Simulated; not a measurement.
# Te on Sr(100): change of the work function, part 2 of 5

How does Te on the hollow site change the work function of Sr(100) as the layer fills?

Plane-wave DFT, PBE, built-in PAW (the session's first sound run).

So far, work function, upper face (eV): step 2 (the clean slab) 2.55.

## 3. Adsorbate added, k-mesh 3×3×1, coverage 0.111 ML

System of this step: Te/Sr(100). The cell holds 37 atoms: 36 Sr and 1 Te. Cell: a = 12.898 Å, b = 12.898 Å, c = 28.713 Å, α = 90.0°, β = 90.0°, γ = 90.0°. Vacuum lies along c.

The clean slab as it ended is repeated in the plane and the adsorbate is set on one face; the cell's size fixes the coverage, and the k-mesh shrinks with it to keep the sampling density about even. Adsorbate and upper layers relax, since the dipole depends on the height.

File input.yaml:

```yaml
crystal:
  lattice:
    - [12.8976276888, 0.0, 0.0]
    - [0.0, 12.8976276888, 0.0]
    - [0.0, 0.0, 28.7131592934]
  atoms:
    - { symbol: Sr, position: [0.1666666667, 0.1666666667, 0.3134451318] }
    - { symbol: Sr, position: [0.0, 0.0, 0.4193199319] }
    - { symbol: Sr, position: [0.1666666667, 0.1666666667, 0.5239384992] }
    - { symbol: Sr, position: [0.0, 0.0, 0.6263942842] }
    - { symbol: Sr, position: [0.1666666667, 0.5, 0.3134451318] }
    - { symbol: Sr, position: [0.0, 0.3333333333, 0.4193199319] }
    - { symbol: Sr, position: [0.1666666667, 0.5, 0.5239384992] }
    - { symbol: Sr, position: [0.0, 0.3333333333, 0.6263942842] }
    - { symbol: Sr, position: [0.1666666667, 0.8333333333, 0.3134451318] }
    - { symbol: Sr, position: [0.0, 0.6666666667, 0.4193199319] }
    - { symbol: Sr, position: [0.1666666667, 0.8333333333, 0.5239384992] }
    - { symbol: Sr, position: [0.0, 0.6666666667, 0.6263942842] }
    - { symbol: Sr, position: [0.5, 0.1666666667, 0.3134451318] }
    - { symbol: Sr, position: [0.3333333333, 0.0, 0.4193199319] }
    - { symbol: Sr, position: [0.5, 0.1666666667, 0.5239384992] }
    - { symbol: Sr, position: [0.3333333333, 0.0, 0.6263942842] }
    - { symbol: Sr, position: [0.5, 0.5, 0.3134451318] }
    - { symbol: Sr, position: [0.3333333333, 0.3333333333, 0.4193199319] }
    - { symbol: Sr, position: [0.5, 0.5, 0.5239384992] }
    - { symbol: Sr, position: [0.3333333333, 0.3333333333, 0.6263942842] }
    - { symbol: Sr, position: [0.5, 0.8333333333, 0.3134451318] }
    - { symbol: Sr, position: [0.3333333333, 0.6666666667, 0.4193199319] }
    - { symbol: Sr, position: [0.5, 0.8333333333, 0.5239384992] }
    - { symbol: Sr, position: [0.3333333333, 0.6666666667, 0.6263942842] }
    - { symbol: Sr, position: [0.8333333333, 0.1666666667, 0.3134451318] }
    - { symbol: Sr, position: [0.6666666667, 0.0, 0.4193199319] }
    - { symbol: Sr, position: [0.8333333333, 0.1666666667, 0.5239384992] }
    - { symbol: Sr, position: [0.6666666667, 0.0, 0.6263942842] }
    - { symbol: Sr, position: [0.8333333333, 0.5, 0.3134451318] }
    - { symbol: Sr, position: [0.6666666667, 0.3333333333, 0.4193199319] }
    - { symbol: Sr, position: [0.8333333333, 0.5, 0.5239384992] }
    - { symbol: Sr, position: [0.6666666667, 0.3333333333, 0.6263942842] }
    - { symbol: Sr, position: [0.8333333333, 0.8333333333, 0.3134451318] }
    - { symbol: Sr, position: [0.6666666667, 0.6666666667, 0.4193199319] }
    - { symbol: Sr, position: [0.8333333333, 0.8333333333, 0.5239384992] }
    - { symbol: Sr, position: [0.6666666667, 0.6666666667, 0.6263942842] }
    - { symbol: Te, position: [0.1666666667, 0.1666666667, 0.6865548682] }
kpoints:
  mp_grid: { grid: [3, 3, 1] }
hamiltonian:
  xc: pbe
scf:
  occupations: { method: fermi_dirac, width: 0.1 }
  convergence: { dr2_threshold: 1.0e-08 }
efield:
  axis: 3
  dipole_correction: true
  ramp_position: 0.97
  ramp_width: 0.06
relax:
  f_tol: 0.02
  max_steps: 60
  constraints:
    - { sites: [0, 1, 4, 5, 8, 9, 12, 13, 16, 17, 20, 21, 24, 25, 28, 29, 32, 33] }
output:
  bader: true
  write_potential: true
  write_density: true
  volumetric_format: npy
```

Run with:

```console
$ dft run input.yaml --threads 4 --pin off --max-ram 12288MiB --backend cpu --events-out ev --progress --plain --runs-dir out
```

Numbers of over 12 decimals in the logs are rounded to 6 here.

Log:

```text
[...]
Crystal: 37 atoms, lattice volume = 4776.400 Å³
Basis set: ecut = 420 eV, 93423 PW (Γ), exchange–correlation on 180×180×384 points (8 copies of the dense FFT grid, shifted against one another)
Bands: 226, of which v1, the nominal top of the filled ones, is band 188 counted from 1 (187 counted from 0)
Symmetry: 8 space group operations
[...]
k-points: 3 of 9
[...]
SCF iter   1: F=—  HF=-134568.853154 eV  |F-HF|=—  |Δ(HF+E_count)|=         —  Δρ=2.33e-3  dr2=9.47e0  ethr=1.77e-3  p=-0.352 e·Å  D=-1.33e-2 V/Å  ΔV_dip=0.38 eV  dr2_dipole=3.23e-1  V_vac-E_F(+/−)=2.70/2.32 eV  ⟨swp⟩=19.7  Hψ=5021  notcnv=0
[...]
SCF iter  10: F=-134568.370609 eV  HF=-134568.370609 eV  |F-HF|=5.65e-9  |Δ(HF+E_count)|=   6.75e-9  Δρ=2.47e-7  dr2=7.17e-9  ethr=2.66e-12  p=-0.340 e·Å  D=-1.29e-2 V/Å  ΔV_dip=0.37 eV  dr2_dipole=1.56e-9  V_vac-E_F(+/−)=2.93/2.56 eV  ⟨swp⟩=15.7  Hψ=8582  notcnv=0
SCF 1 converged in 10 iterations: F = -134568.370609 eV  dr2 = 7.17e-9
[...]
relax step   1: F+E_penalty+E_count = -134568.37060945 eV  Δ(F+E_penalty+E_count) = +0.000e0 eV  max|allowed force component| = 7.756e-1 eV/Å  Δτ_max = 0.0000 Å  (10 SCF iters, accepted)
[...]
SCF iter   9: F=-134568.531038 eV  HF=-134568.531038 eV  |F-HF|=1.31e-9  |Δ(HF+E_count)|=   2.33e-9  Δρ=1.32e-7  dr2=1.83e-9  ethr=2.66e-12  p=-0.264 e·Å  D=-9.99e-3 V/Å  ΔV_dip=0.29 eV  dr2_dipole=2.35e-11  V_vac-E_F(+/−)=2.85/2.56 eV  ⟨swp⟩=14.7  Hψ=6268  notcnv=0
SCF 2 converged in 9 iterations: F = -134568.531038 eV  dr2 = 1.83e-9
relax step   2: F+E_penalty+E_count = -134568.53103802 eV  Δ(F+E_penalty+E_count) = -1.604e-1 eV  max|allowed force component| = 3.518e-1 eV/Å  Δτ_max = 0.1474 Å  (9 SCF iters, accepted)
SCF iter   1: F=—  HF=-134568.569515 eV  |F-HF|=—  |Δ(HF+E_count)|=         —  Δρ=3.60e-4  dr2=4.21e-2  ethr=9.27e-5  p=-0.264 e·Å  D=-9.99e-3 V/Å  ΔV_dip=0.29 eV  dr2_dipole=1.76e-2  V_vac-E_F(+/−)=2.84/2.56 eV  ⟨swp⟩=4.0  Hψ=1544  notcnv=0
[...]
SCF iter   9: F=-134568.564841 eV  HF=-134568.564841 eV  |F-HF|=3.67e-9  |Δ(HF+E_count)|=  2.04e-10  Δρ=1.71e-7  dr2=4.72e-9  ethr=2.66e-12  p=-0.216 e·Å  D=-8.19e-3 V/Å  ΔV_dip=0.24 eV  dr2_dipole=7.20e-10  V_vac-E_F(+/−)=2.80/2.56 eV  ⟨swp⟩=14.0  Hψ=6894  notcnv=0
SCF 3 converged in 9 iterations: F = -134568.564841 eV  dr2 = 4.72e-9
relax step   3: F+E_penalty+E_count = -134568.56484116 eV  Δ(F+E_penalty+E_count) = -3.380e-2 eV  max|allowed force component| = 3.661e-2 eV/Å  Δτ_max = 0.1021 Å  (9 SCF iters, accepted)
[...]
relax step   4: F+E_penalty+E_count = -134568.56691720 eV  Δ(F+E_penalty+E_count) = -2.076e-3 eV  max|allowed force component| = 2.508e-2 eV/Å  Δτ_max = 0.0279 Å  (7 SCF iters, accepted)
SCF iter   1: F=—  HF=-134568.570031 eV  |F-HF|=—  |Δ(HF+E_count)|=         —  Δρ=2.46e-4  dr2=8.65e-3  ethr=2.33e-5  p=-0.210 e·Å  D=-7.95e-3 V/Å  ΔV_dip=0.23 eV  dr2_dipole=5.03e-4  V_vac-E_F(+/−)=2.79/2.56 eV  ⟨swp⟩=4.3  Hψ=1703  notcnv=0
[...]
SCF iter   9: F=-134568.569235 eV  HF=-134568.569235 eV  |F-HF|=4.66e-10  |Δ(HF+E_count)|=   1.05e-9  Δρ=8.25e-8  dr2=1.01e-9  ethr=2.66e-12  p=-0.195 e·Å  D=-7.38e-3 V/Å  ΔV_dip=0.21 eV  dr2_dipole=1.80e-10  V_vac-E_F(+/−)=2.77/2.56 eV  ⟨swp⟩=12.0  Hψ=5091  notcnv=0
SCF 5 converged in 9 iterations: F = -134568.569235 eV  dr2 = 1.01e-9
relax step   5: F+E_penalty+E_count = -134568.56923549 eV  Δ(F+E_penalty+E_count) = -2.318e-3 eV  max|allowed force component| = 4.703e-3 eV/Å  Δτ_max = 0.0729 Å  (9 SCF iters, accepted)
NSCF: frozen V_eff on 3 k-points
[...]
SCF converged after 9 iterations
Free energy (F): -134568.569235 eV
[...]
Internal energy: -134567.069550 eV  (E = F + TS)
E sigma→0 (E₀):  -134567.819393 eV
Entropy (-TS):   -1.499685 eV (-40.532 meV/atom)
Fermi energy:    0.700858 eV
Dipole field:    D = -0.007377 V/Å  (p = -0.194714 e·Å, saw-weighted, corrected)
Work function:   Φ+ = 2.7730 eV   Φ− = 2.5611 eV
[...]
--- Forces (eV/Å), atoms counted from 1 ---
  atom   1  Sr    -0.00000000     0.00000000     0.07947264
  atom   2  Sr     0.00924811     0.00924811    -0.08408309
  atom   3  Sr     0.00000000     0.00000000     0.00228482
  atom   4  Sr     0.00023423     0.00023423    -0.00036228
  atom   5  Sr     0.00000000     0.00262015     0.08352978
  atom   6  Sr     0.00924811    -0.00924811    -0.08408309
  atom   7  Sr     0.00000000     0.00018790    -0.00028783
  atom   8  Sr     0.00023423    -0.00023423    -0.00036228
  atom   9  Sr     0.00000000    -0.00262015     0.08352978
  atom  10  Sr    -0.00377051     0.00000000    -0.07993387
  atom  11  Sr     0.00000000    -0.00018790    -0.00028783
  atom  12  Sr     0.00026145     0.00000000    -0.00011035
  atom  13  Sr     0.00262015     0.00000000     0.08352978
  atom  14  Sr    -0.00924811     0.00924811    -0.08408309
  atom  15  Sr     0.00018790     0.00000000    -0.00028783
  atom  16  Sr    -0.00023423     0.00023423    -0.00036228
  atom  17  Sr     0.00070613     0.00070613     0.07976355
  atom  18  Sr    -0.00924811    -0.00924811    -0.08408309
  atom  19  Sr     0.00074543     0.00074543     0.00000429
  atom  20  Sr    -0.00023423    -0.00023423    -0.00036228
  atom  21  Sr     0.00070613    -0.00070613     0.07976355
  atom  22  Sr     0.00377051     0.00000000    -0.07993387
  atom  23  Sr     0.00074543    -0.00074543     0.00000429
  atom  24  Sr    -0.00026145     0.00000000    -0.00011035
  atom  25  Sr    -0.00262015     0.00000000     0.08352978
  atom  26  Sr     0.00000000    -0.00377051    -0.07993387
  atom  27  Sr    -0.00018790     0.00000000    -0.00028783
  atom  28  Sr     0.00000000     0.00026145    -0.00011035
  atom  29  Sr    -0.00070613     0.00070613     0.07976355
  atom  30  Sr     0.00000000     0.00377051    -0.07993387
  atom  31  Sr    -0.00074543     0.00074543     0.00000429
  atom  32  Sr     0.00000000    -0.00026145    -0.00011035
  atom  33  Sr    -0.00070613    -0.00070613     0.07976355
  atom  34  Sr     0.00000000     0.00000000    -0.07238908
  atom  35  Sr    -0.00074543    -0.00074543     0.00000429
  atom  36  Sr     0.00000000     0.00000000     0.00124420
  atom  37  Te     0.00000000     0.00000000    -0.00470300
  max |Σ_I F_I| component: 9.64e-6 eV/Å
--- Band table (eV) ---
  k-point 0: bands = [... 184 lower, 0.5770, 0.7171, 0.7171, 0.7212, 0.7290, 0.7350, 0.7442, 0.7442, ... 34 higher]
  k-point 1: bands = [... 184 lower, 0.6120, 0.7487, 0.7557, 0.7596, 0.7679, 0.7826, 0.7876, 0.8643, ... 34 higher]
  k-point 2: bands = [... 184 lower, 0.4161, 0.4686, 0.5521, 0.5985, 0.7421, 0.7685, 0.7711, 0.7744, ... 34 higher]
--- Relaxed structure (5 steps of the walk, 5 accepted, 0 SCFs on fresh bases) ---
  F+E_penalty+E_count = -134568.56923549 eV   max|allowed force component| = 4.703e-3 eV/Å
  atoms:
    - { symbol: Sr, position: [0.166667, 0.166667, 0.3134451318] }
    - { symbol: Sr, position: [1.6666659794015235e-11, 1.6666659794015235e-11, 0.4193199319] }
    - { symbol: Sr, position: [0.166667, 0.166667, 0.524932] }
    - { symbol: Sr, position: [0.000982178, 0.000982178, 0.629266] }
    - { symbol: Sr, position: [0.166667, 0.500000, 0.3134451318] }
    - { symbol: Sr, position: [1.6666659794015235e-11, 0.333333, 0.4193199319] }
    - { symbol: Sr, position: [0.166667, 0.499769, 0.523525] }
    - { symbol: Sr, position: [0.000982178, 0.332351, 0.629266] }
    - { symbol: Sr, position: [0.166667, 0.833333, 0.3134451318] }
    - { symbol: Sr, position: [1.6666659794015235e-11, 0.666667, 0.4193199319] }
    - { symbol: Sr, position: [0.166667, 0.833564, 0.523525] }
    - { symbol: Sr, position: [5.480991531985131e-6, 0.666667, 0.625619] }
    - { symbol: Sr, position: [0.500000, 0.166667, 0.3134451318] }
    - { symbol: Sr, position: [0.333333, 1.6666659794015235e-11, 0.4193199319] }
    - { symbol: Sr, position: [0.499769, 0.166667, 0.523525] }
    - { symbol: Sr, position: [0.332351, 0.000982178, 0.629266] }
    - { symbol: Sr, position: [0.500000, 0.500000, 0.3134451318] }
    - { symbol: Sr, position: [0.333333, 0.333333, 0.4193199319] }
    - { symbol: Sr, position: [0.499408, 0.499408, 0.523674] }
    - { symbol: Sr, position: [0.332351, 0.332351, 0.629266] }
    - { symbol: Sr, position: [0.500000, 0.833333, 0.3134451318] }
    - { symbol: Sr, position: [0.333333, 0.666667, 0.4193199319] }
    - { symbol: Sr, position: [0.499408, 0.833926, 0.523674] }
    - { symbol: Sr, position: [0.333328, 0.666667, 0.625619] }
    - { symbol: Sr, position: [0.833333, 0.166667, 0.3134451318] }
    - { symbol: Sr, position: [0.666667, 1.6666659794015235e-11, 0.4193199319] }
    - { symbol: Sr, position: [0.833564, 0.166667, 0.523525] }
    - { symbol: Sr, position: [0.666667, 5.4809915319851396e-6, 0.625619] }
    - { symbol: Sr, position: [0.833333, 0.500000, 0.3134451318] }
    - { symbol: Sr, position: [0.666667, 0.333333, 0.4193199319] }
    - { symbol: Sr, position: [0.833926, 0.499408, 0.523674] }
    - { symbol: Sr, position: [0.666667, 0.333328, 0.625619] }
    - { symbol: Sr, position: [0.833333, 0.833333, 0.3134451318] }
    - { symbol: Sr, position: [0.666667, 0.666667, 0.4193199319] }
    - { symbol: Sr, position: [0.833926, 0.833926, 0.523674] }
    - { symbol: Sr, position: [0.666667, 0.666667, 0.625609] }
    - { symbol: Te, position: [0.166667, 0.166667, 0.674356] }
--- Bader charges: 37 sites ---
  site symbol  charge [e]  shift [e]
     0     Sr     -0.1502     0.0000
     1     Sr      0.1413     0.0000
     2     Sr      0.1368     0.0000
     3     Sr      0.3006     0.0000
     4     Sr     -0.1383     0.0000
     5     Sr      0.1413     0.0000
     6     Sr      0.1677     0.0000
     7     Sr      0.3006     0.0000
     8     Sr     -0.1383     0.0000
     9     Sr      0.1627     0.0000
    10     Sr      0.1677     0.0000
    11     Sr     -0.2230     0.0000
    12     Sr     -0.1383     0.0000
    13     Sr      0.1413     0.0000
    14     Sr      0.1677     0.0000
    15     Sr      0.3006     0.0000
    16     Sr     -0.1452     0.0000
    17     Sr      0.1412     0.0000
    18     Sr      0.1316     0.0000
    19     Sr      0.3006     0.0000
    20     Sr     -0.1452     0.0000
    21     Sr      0.1627     0.0000
    22     Sr      0.1316     0.0000
    23     Sr     -0.2230     0.0000
    24     Sr     -0.1383     0.0000
    25     Sr      0.1627     0.0000
    26     Sr      0.1677     0.0000
    27     Sr     -0.2230     0.0000
    28     Sr     -0.1452     0.0000
    29     Sr      0.1627     0.0000
    30     Sr      0.1316     0.0000
    31     Sr     -0.2230     0.0000
    32     Sr     -0.1452     0.0000
    33     Sr      0.1494     0.0000
    34     Sr      0.1316     0.0000
    35     Sr     -0.1572     0.0000
    36     Te     -1.5683     0.0000
  estimated error of the sums over rays = 5.7e-4 e
```

It took 12 min on 4 threads of Arm Neoverse V2, shared host; peak memory 9.7 GiB; 47 min of CPU time.

The steps of the relaxation:

| step | energy less that of the first step (eV) | largest force component (eV/Å) |
| --- | --- | --- |
| 1 | 0.0000 | 0.7756 |
| 2 | -0.1604 | 0.3518 |
| 3 | -0.1942 | 0.0366 |
| 4 | -0.1963 | 0.0251 |
| 5 | -0.1986 | 0.0047 |

The run keeps the 8 symmetry operations that it works with, so distortions that break them were not tested.

The atoms that moved most (Å):

| atom | dx | dy | dz | length |
| --- | --- | --- | --- | --- |
| Te37 | 0.000 | 0.000 | -0.350 | 0.350 |
| Sr20 | -0.013 | -0.013 | 0.082 | 0.084 |
| Sr16 | -0.013 | 0.013 | 0.082 | 0.084 |
| Sr8 | 0.013 | -0.013 | 0.082 | 0.084 |
| Sr4 | 0.013 | 0.013 | 0.082 | 0.084 |
| Sr3 | 0.000 | 0.000 | 0.029 | 0.029 |
| Sr36 | 0.000 | 0.000 | -0.023 | 0.023 |
| Sr12 | 0.000 | 0.000 | -0.022 | 0.022 |

Final coordinates:

```xyz
37
Lattice="12.8976 0.0000 0.0000 0.0000 12.8976 0.0000 0.0000 0.0000 28.7132" Properties=species:S:1:pos:R:3
Sr    2.1496    2.1496    9.0000
Sr    0.0000    0.0000   12.0400
Sr    2.1496    2.1496   15.0724
Sr    0.0127    0.0127   18.0682
Sr    2.1496    6.4488    9.0000
Sr    0.0000    4.2992   12.0400
Sr    2.1496    6.4458   15.0321
Sr    0.0127    4.2865   18.0682
Sr    2.1496   10.7480    9.0000
Sr    0.0000    8.5984   12.0400
Sr    2.1496   10.7510   15.0321
Sr    0.0001    8.5984   17.9635
Sr    6.4488    2.1496    9.0000
Sr    4.2992    0.0000   12.0400
Sr    6.4458    2.1496   15.0321
Sr    4.2865    0.0127   18.0682
Sr    6.4488    6.4488    9.0000
Sr    4.2992    4.2992   12.0400
Sr    6.4412    6.4412   15.0363
Sr    4.2865    4.2865   18.0682
Sr    6.4488   10.7480    9.0000
Sr    4.2992    8.5984   12.0400
Sr    6.4412   10.7557   15.0363
Sr    4.2991    8.5984   17.9635
Sr   10.7480    2.1496    9.0000
Sr    8.5984    0.0000   12.0400
Sr   10.7510    2.1496   15.0321
Sr    8.5984    0.0001   17.9635
Sr   10.7480    6.4488    9.0000
Sr    8.5984    4.2992   12.0400
Sr   10.7557    6.4412   15.0363
Sr    8.5984    4.2991   17.9635
Sr   10.7480   10.7480    9.0000
Sr    8.5984    8.5984   12.0400
Sr   10.7557   10.7557   15.0363
Sr    8.5984    8.5984   17.9632
Te    2.1496    2.1496   19.3629
```

Numbers from this step:

```
energy at zero smearing        : -134567.8194 eV
work function, upper face      : 2.773 eV
work function, lower face      : 2.561 eV
dipole along the normal        : -0.1947 e·Å
step between the vacuum levels : 0.2118 eV
```

Running mean over 3.04 Å of the planar mean; the ramp of the sawtooth is left out. Table of electron's electrostatic potential energy less the Fermi level by z:

| z (Å) | electron's electrostatic potential energy less the Fermi level (eV) |
| --- | --- |
| 4 | 2.55 |
| 5 | 2.51 |
| 6 | 2.25 |
| 7 | 0.905 |
| 8 | -3.17 |
| 9 | -4.13 |
| 10 | -4.02 |
| 11 | -3.89 |
| 12 | -3.88 |
| 13 | -4.00 |
| 14 | -4.01 |
| 15 | -3.89 |
| 16 | -4.06 |
| 17 | -4.20 |
| 18 | -4.21 |
| 19 | -3.33 |
| 20 | 0.796 |
| 21 | 2.31 |
| 22 | 2.70 |
| 23 | 2.76 |
| 24 | 2.77 |
| 25 | 2.77 |

The relaxation took 5 steps and lowered the energy by 0.20 eV; the largest force on the free atoms ends at 0.0047 eV/Å.

The covered face has 2.77 eV, +0.22 eV against the clean one; the bare back face has moved by -0.01 eV, a measure of how thin the slab is.

(Part 2 of 5 ends here.)

[Logs are printed without paths, hosts, clocks, repeated set-up lines and the standing remarks that a program may print on its own settings, such as how far it seeks lower states.]

[Hosts, paths, dates, database ids (printed as entryN), source tags and the programs' standing remarks are cut or masked in the printed files.]

[Maps of the electrostatic potential energy from the program leave out the sawtooth potential of an applied field or a dipole correction, so their vacuum need not be flat; planar profiles and work functions include it.]
